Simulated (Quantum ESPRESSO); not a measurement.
## Carriers in Mg3PN (invented, antiperovskite type)

Wanted: the gap, valleys, effective masses and constant-relaxation-time transport of Mg3PN (invented, antiperovskite type).

Program: Quantum ESPRESSO 7.5. Level of theory: DFT LDA, scalar-relativistic, plane waves, PseudoDojo norm-conserving pseudopotentials. Results are calculated unless marked as measured.

## Step 1: Set-up

The structure is cubic, space group Pm-3m (No. 221). The conventional cell has a = 4.273 Å, b = 4.273 Å, c = 4.273 Å, α = 90.00°, β = 90.00°, γ = 90.00°. Nearest to P lie 12 Mg at 3.02 Å. Nearest to N lie 6 Mg at 2.14 Å. Mg has 2 N at 2.14 Å and 4 P at 3.02 Å and 8 Mg at 3.02 Å nearest. Farther neighbours and most contacts between anions are not listed.

Structure file:

```cif
data_structure
_symmetry_space_group_name_H-M 'P 1'
_symmetry_Int_Tables_number 1
_cell_length_a 4.2728
_cell_length_b 4.2728
_cell_length_c 4.2728
_cell_angle_alpha 90.000
_cell_angle_beta 90.000
_cell_angle_gamma 90.000
_cell_volume 78.01
loop_
_atom_site_label
_atom_site_type_symbol
_atom_site_fract_x
_atom_site_fract_y
_atom_site_fract_z
_atom_site_occupancy
P1 P 0.00000 0.00000 0.00000 1
N2 N 0.50000 0.50000 0.50000 1
Mg3 Mg 0.50000 0.50000 0.00000 1
Mg4 Mg 0.50000 0.00000 0.50000 1
Mg5 Mg 0.00000 0.50000 0.50000 1
```

## Step 2: A first look on a coarse mesh

A cheap first run: it tells metal from semiconductor and sets the mesh and the occupations of what follows.

Input file probe.in:

```
 &control
    calculation='scf',
    prefix='x',
    outdir='./tmp',
    pseudo_dir='./pseudo',
    tprnfor=.true.,
    tstress=.true.,
    verbosity='high',
 /
 &system
    ibrav=0,
    nat=5,
    ntyp=3,
    ecutwfc=84.0,
    occupations='smearing',
    smearing='gaussian',
    degauss=0.01,
 /
 &electrons
    conv_thr=1.0d-07,
    mixing_beta=0.7,
    electron_maxstep=100,
 /
ATOMIC_SPECIES
 P      30.9738  P.upf
 N      14.0070  N.upf
 Mg     24.3050  Mg.upf
CELL_PARAMETERS angstrom
     4.272800000    0.000000000    0.000000000
     0.000000000    4.272800000    0.000000000
     0.000000000    0.000000000    4.272800000
ATOMIC_POSITIONS crystal
 P      0.000000000   0.000000000   0.000000000
 N      0.500000000   0.500000000   0.500000000
 Mg     0.500000000   0.500000000   0.000000000
 Mg     0.500000000   0.000000000   0.500000000
 Mg     0.000000000   0.500000000   0.500000000
K_POINTS automatic
 4 4 4 0 0 0
```

On the command line:

```bash
> OMP_NUM_THREADS=1 mpirun -n 4 pw.x -nk 4 -in probe.in > probe.out
```

The program printed:

```text
Program PWSCF v.7.5

     This program is part of the open-source Quantum ESPRESSO suite
     for quantum simulation of materials; please cite
         "P. Giannozzi et al., J. Phys.:Condens. Matter 21 395502 (2009);
         "P. Giannozzi et al., J. Phys.:Condens. Matter 29 465901 (2017);
         "P. Giannozzi et al., J. Chem. Phys. 152 154105 (2020);
     in publications or presentations arising from this work. More details at

     Message from routine setup:
     using ibrav=0 with symmetry is DISCOURAGED, use correct ibrav instead

     G-vector sticks info
     --------------------
     sticks:   dense  smooth     PW     G-vecs:    dense   smooth      PW
     Sum        1749    1749    497                54795    54795    8385

     Using Slab Decomposition

     bravais-lattice index     =            0
     lattice parameter (alat)  =       8.0744  a.u.
     unit-cell volume          =     526.4223 (a.u.)^3
     number of atoms/cell      =            5
     number of atomic types    =            3
     number of electrons       =        40.00
     number of Kohn-Sham states=           24
     kinetic-energy cutoff     =      84.0000  Ry
     charge density cutoff     =     336.0000  Ry
     scf convergence threshold =      1.0E-07
     mixing beta               =       0.7000
     number of iterations used =            8  plain     mixing
     Exchange-correlation= SLA  PW   NOGX NOGC
                           (   1   4   0   0   0   0   0)

     celldm(1)=   8.074422  celldm(2)=   0.000000  celldm(3)=   0.000000
     celldm(4)=   0.000000  celldm(5)=   0.000000  celldm(6)=   0.000000

     crystal axes: (cart. coord. in units of alat)
               a(1) = (   1.000000   0.000000   0.000000 )
               a(2) = (   0.000000   1.000000   0.000000 )
               a(3) = (   0.000000   0.000000   1.000000 )

     reciprocal axes: (cart. coord. in units 2 pi/alat)
               b(1) = (  1.000000  0.000000  0.000000 )
               b(2) = (  0.000000  1.000000  0.000000 )
               b(3) = (  0.000000  0.000000  1.000000 )

     PseudoPot. # 1 for P  read from file:
     ./pseudo/P.upf
     Pseudo is Norm-conserving + core correction, Zval =  5.0
     Using radial grid of 1298 points,  6 beta functions with:
                l(1) =   0
                l(2) =   0
                l(3) =   1
                l(4) =   1
                l(5) =   2
                l(6) =   2

     PseudoPot. # 2 for N  read from file:
     ./pseudo/N.upf
     Pseudo is Norm-conserving + core correction, Zval =  5.0
     Using radial grid of 1058 points,  4 beta functions with:
                l(1) =   0
                l(2) =   0
                l(3) =   1
                l(4) =   1

     PseudoPot. # 3 for Mg read from file:
     ./pseudo/Mg.upf
     Pseudo is Norm-conserving, Zval = 10.0
     Using radial grid of 1510 points,  4 beta functions with:
                l(1) =   0
                l(2) =   0
                l(3) =   1
                l(4) =   1

     atomic species   valence    mass     pseudopotential
     P                 5.00    30.97380     P ( 1.00)
     N                 5.00    14.00700     N ( 1.00)
     Mg               10.00    24.30500     Mg( 1.00)

     48 Sym. Ops., with inversion, found

                                    s                        frac. trans.

      isym =  1     identity

 cryst.   s( 1) = (     1          0          0      )
                  (     0          1          0      )
                  (     0          0          1      )

 cart.    s( 1) = (  1.0000000  0.0000000  0.0000000 )
                  (  0.0000000  1.0000000  0.0000000 )
                  (  0.0000000  0.0000000  1.0000000 )

      isym =  2     180 deg rotation - cart. axis [0,0,1]

 cryst.   s( 2) = (    -1          0          0      )
                  (     0         -1          0      )
                  (     0          0          1      )

 cart.    s( 2) = ( -1.0000000  0.0000000  0.0000000 )
                  (  0.0000000 -1.0000000  0.0000000 )
                  (  0.0000000  0.0000000  1.0000000 )

      isym =  3     180 deg rotation - cart. axis [0,1,0]

 cryst.   s( 3) = (    -1          0          0      )
                  (     0          1          0      )
                  (     0          0         -1      )

 cart.    s( 3) = ( -1.0000000  0.0000000  0.0000000 )
                  (  0.0000000  1.0000000  0.0000000 )
                  (  0.0000000  0.0000000 -1.0000000 )

      isym =  4     180 deg rotation - cart. axis [1,0,0]

 cryst.   s( 4) = (     1          0          0      )
                  (     0         -1          0      )
                  (     0          0         -1      )

 cart.    s( 4) = (  1.0000000  0.0000000  0.0000000 )
                  (  0.0000000 -1.0000000  0.0000000 )
                  (  0.0000000  0.0000000 -1.0000000 )

      isym =  5     180 deg rotation - cart. axis [1,1,0]

 cryst.   s( 5) = (     0          1          0      )
[...]
cart.    s( 5) = (  0.0000000  1.0000000  0.0000000 )
[...]
isym =  6     180 deg rotation - cart. axis [1,-1,0]

 cryst.   s( 6) = (     0         -1          0      )
[...]
cart.    s( 6) = (  0.0000000 -1.0000000  0.0000000 )
[...]
isym =  7      90 deg rotation - cart. axis [0,0,-1]

 cryst.   s( 7) = (     0         -1          0      )
[...]
cart.    s( 7) = (  0.0000000  1.0000000  0.0000000 )
[...]
isym =  8      90 deg rotation - cart. axis [0,0,1]

 cryst.   s( 8) = (     0          1          0      )
[...]
cart.    s( 8) = (  0.0000000 -1.0000000  0.0000000 )
[...]
isym =  9     180 deg rotation - cart. axis [1,0,1]

 cryst.   s( 9) = (     0          0          1      )
[...]
cart.    s( 9) = (  0.0000000  0.0000000  1.0000000 )
[...]
isym = 10     180 deg rotation - cart. axis [-1,0,1]

 cryst.   s(10) = (     0          0         -1      )
[...]
cart.    s(10) = (  0.0000000  0.0000000 -1.0000000 )
[...]
isym = 11      90 deg rotation - cart. axis [0,1,0]

 cryst.   s(11) = (     0          0         -1      )
[...]
cart.    s(11) = (  0.0000000  0.0000000  1.0000000 )
[...]
isym = 12      90 deg rotation - cart. axis [0,-1,0]

 cryst.   s(12) = (     0          0          1      )
[...]
-67.6414 -67.6362 -67.6353 -35.1183 -35.1178 -35.1178 -35.1113 -35.1113
   -35.1106 -34.9720 -34.9708 -34.9708  -6.3830  -2.3382   3.2335   3.8317
     3.8317   4.9965   6.5555   6.5555   9.0495   9.3996  11.1846  12.8212

     occupation numbers
     1.0000   1.0000   1.0000   1.0000   1.0000   1.0000   1.0000   1.0000
     1.0000   1.0000   1.0000   1.0000   1.0000   1.0000   1.0000   1.0000
     1.0000   1.0000   1.0000   1.0000   0.0000   0.0000   0.0000   0.0000

          k = 0.0000 0.0000-0.5000 (  6848 PWs)   bands (ev):

   -67.6400 -67.6376 -67.6353 -35.1171 -35.1150 -35.1150 -35.1134 -35.1134
   -35.1108 -34.9740 -34.9715 -34.9715  -6.2479  -2.3826   3.3521   3.6206
     4.1374   4.1374   6.1004   6.1004   9.7581  10.5343  12.0538  12.5654

     occupation numbers
     1.0000   1.0000   1.0000   1.0000   1.0000   1.0000   1.0000   1.0000
[...]
k = 0.0000 0.2500 0.2500 (  6849 PWs)   bands (ev):

[...]
occupation numbers
[...]
k = 0.0000 0.2500-0.5000 (  6838 PWs)   bands (ev):

[...]
occupation numbers
[...]
k = 0.0000-0.5000-0.5000 (  6872 PWs)   bands (ev):

[...]
occupation numbers
[...]
k = 0.2500 0.2500 0.2500 (  6881 PWs)   bands (ev):

[...]
occupation numbers
[...]
k = 0.2500 0.2500-0.5000 (  6834 PWs)   bands (ev):

[...]
occupation numbers
[...]
k = 0.2500-0.5000-0.5000 (  6860 PWs)   bands (ev):

[...]
occupation numbers
[...]
1.0000   1.0000   1.0000   1.0000   1.0000   1.0000   1.0000   1.0000
     1.0000   1.0000   1.0000   1.0000   0.0000   0.0000   0.0000   0.0000

          k =-0.5000-0.5000-0.5000 (  6776 PWs)   bands (ev):

   -67.6376 -67.6376 -67.6376 -35.1308 -35.1308 -35.1308 -35.0968 -35.0968
   -35.0968 -35.0156 -34.9530 -34.9530  -5.9272  -1.4591   3.0769   3.0769
     3.0769   3.9977   3.9977   3.9977  10.9593  10.9593  10.9593  14.6494

     occupation numbers
     1.0000   1.0000   1.0000   1.0000   1.0000   1.0000   1.0000   1.0000
     1.0000   1.0000   1.0000   1.0000   1.0000   1.0000   1.0000   1.0000
     1.0000   1.0000   1.0000   1.0000   0.0000   0.0000   0.0000   0.0000

     the Fermi energy is     7.5419 ev

!    total energy              =    -390.59357836 Ry
     estimated scf accuracy    <       0.00000009 Ry
     smearing contrib. (-TS)   =      -0.00000000 Ry
     internal energy E=F+TS    =    -390.59357836 Ry

     The total energy is F=E-TS. E is the sum of the following terms:
     one-electron contribution =    -273.98021334 Ry
     hartree contribution      =     136.26806999 Ry
     xc contribution           =     -56.43393345 Ry
     ewald contribution        =    -196.44750155 Ry

     convergence has been achieved in   8 iterations

     Forces acting on atoms (cartesian axes, Ry/au):

     atom    1 type  1   force =     0.00000000    0.00000000    0.00000000
     atom    2 type  2   force =     0.00000000    0.00000000    0.00000000
     atom    3 type  3   force =     0.00000000    0.00000000    0.00000000
     atom    4 type  3   force =     0.00000000    0.00000000    0.00000000
     atom    5 type  3   force =     0.00000000    0.00000000    0.00000000
     The non-local contrib.  to forces
     atom    1 type  1   force =     0.00000000    0.00000000    0.00000000
     atom    2 type  2   force =     0.00000000    0.00000000    0.00000000
     atom    3 type  3   force =     0.00000000    0.00000000    0.00000000
     atom    4 type  3   force =     0.00000000    0.00000000    0.00000000
     atom    5 type  3   force =     0.00000000    0.00000000    0.00000000
     The ionic contribution  to forces
     atom    1 type  1   force =    -0.00000000   -0.00000000   -0.00000000
     atom    2 type  2   force =     0.00000000    0.00000000    0.00000000
     atom    3 type  3   force =     0.00000000    0.00000000   -0.00000000
     atom    4 type  3   force =     0.00000000   -0.00000000    0.00000000
     atom    5 type  3   force =    -0.00000000    0.00000000    0.00000000
     The local contribution  to forces
     atom    1 type  1   force =     0.00000000    0.00000000    0.00000000
[...]
The core correction contribution to forces
[...]
The Hubbard contrib.    to forces
[...]
atom    3 type  3   force =     0.00000000    0.00000000    0.00000000
     atom    4 type  3   force =     0.00000000    0.00000000    0.00000000
     atom    5 type  3   force =     0.00000000    0.00000000    0.00000000
     The SCF correction term to forces
     atom    1 type  1   force =     0.00000000   -0.00000000    0.00000000
     atom    2 type  2   force =     0.00000000   -0.00000000   -0.00000000
     atom    3 type  3   force =     0.00000000   -0.00000000    0.00000000
     atom    4 type  3   force =    -0.00000000   -0.00000000   -0.00000000
     atom    5 type  3   force =    -0.00000000    0.00000000    0.00000000

     Total force =     0.000000     Total SCF correction =     0.000000

     Computing stress (Cartesian axis) and pressure

          total   stress  (Ry/bohr**3)                   (kbar)     P=      -94.23
  -0.00064057   0.00000000   0.00000000          -94.23        0.00        0.00
   0.00000000  -0.00064057   0.00000000            0.00      -94.23        0.00
   0.00000000   0.00000000  -0.00064057            0.00        0.00      -94.23

     kinetic stress (kbar)  41353.58      0.00      0.00
                                0.00  41353.58      0.00
                                0.00      0.00  41353.58

     local   stress (kbar) -11057.39     -0.00     -0.00
                               -0.00 -11057.39      0.00
                               -0.00      0.00 -11057.39

     nonloc. stress (kbar) -19892.42      0.00      0.00
                                0.00 -19892.42      0.00
                                0.00      0.00 -19892.42

     hartree stress (kbar)  12693.06      0.00     -0.00
                                0.00  12693.06     -0.00
                               -0.00     -0.00  12693.06

     exc-cor stress (kbar)  -4374.16      0.00      0.00
                                0.00  -4374.16      0.00
                                0.00      0.00  -4374.16

     corecor stress (kbar)   -518.27     -0.00      0.00
                               -0.00   -518.27      0.00
                                0.00      0.00   -518.27

     ewald   stress (kbar) -18298.63      0.00      0.00
                                0.00 -18298.63      0.00
                                0.00      0.00 -18298.63

     hubbard stress (kbar)      0.00      0.00      0.00
                                0.00      0.00      0.00
                                0.00      0.00      0.00

     DFT-D   stress (kbar)      0.00      0.00      0.00
[...]
XDM     stress (kbar)      0.00      0.00      0.00
[...]
dft-nl  stress (kbar)      0.00      0.00      0.00
                                0.00      0.00      0.00
                                0.00      0.00      0.00

     TS-vdW  stress (kbar)      0.00      0.00      0.00
                                0.00      0.00      0.00
                                0.00      0.00      0.00

     MDB     stress (kbar)      0.00      0.00      0.00
                                0.00      0.00      0.00
                                0.00      0.00      0.00

     3D-RISM stress (kbar)      0.00      0.00      0.00
                                0.00      0.00      0.00
                                0.00      0.00      0.00

     Writing all to output data dir ./tmp/x.save/ :
     XML data file, charge density, pseudopotentials, collected wavefunctions

   JOB DONE.
```

The job ended after 6.8 s (4 MPI ranks of Arm Neoverse V1, shared host; peak memory 0.1 GiB; 27 s of CPU time).

A gap read on the k-mesh alone can miss the band edges.

Numbers from this step:

```yaml
free_energy: -5314.2964 eV
energy_per_atom: -1062.8593 eV
volume_per_atom: 15.60 Å³
pressure: -9.423 GPa
gap_on_the_ground_state_mesh: 1.269 eV
```

The cell starts stretched (-9.4 GPa), and the mesh shows a gap of 1.27 eV.

[end of part 1 of 6]

[Launcher and loader lines and one remark on files are left out of these logs.]

[Logs are printed without paths, hosts, clocks, repeated set-up lines and the standing remarks that a program may print on its own settings, such as how far it seeks lower states.]

[Hosts, paths, dates, database ids (printed as entryN), source tags and the programs' standing remarks are cut or masked in the printed files.]
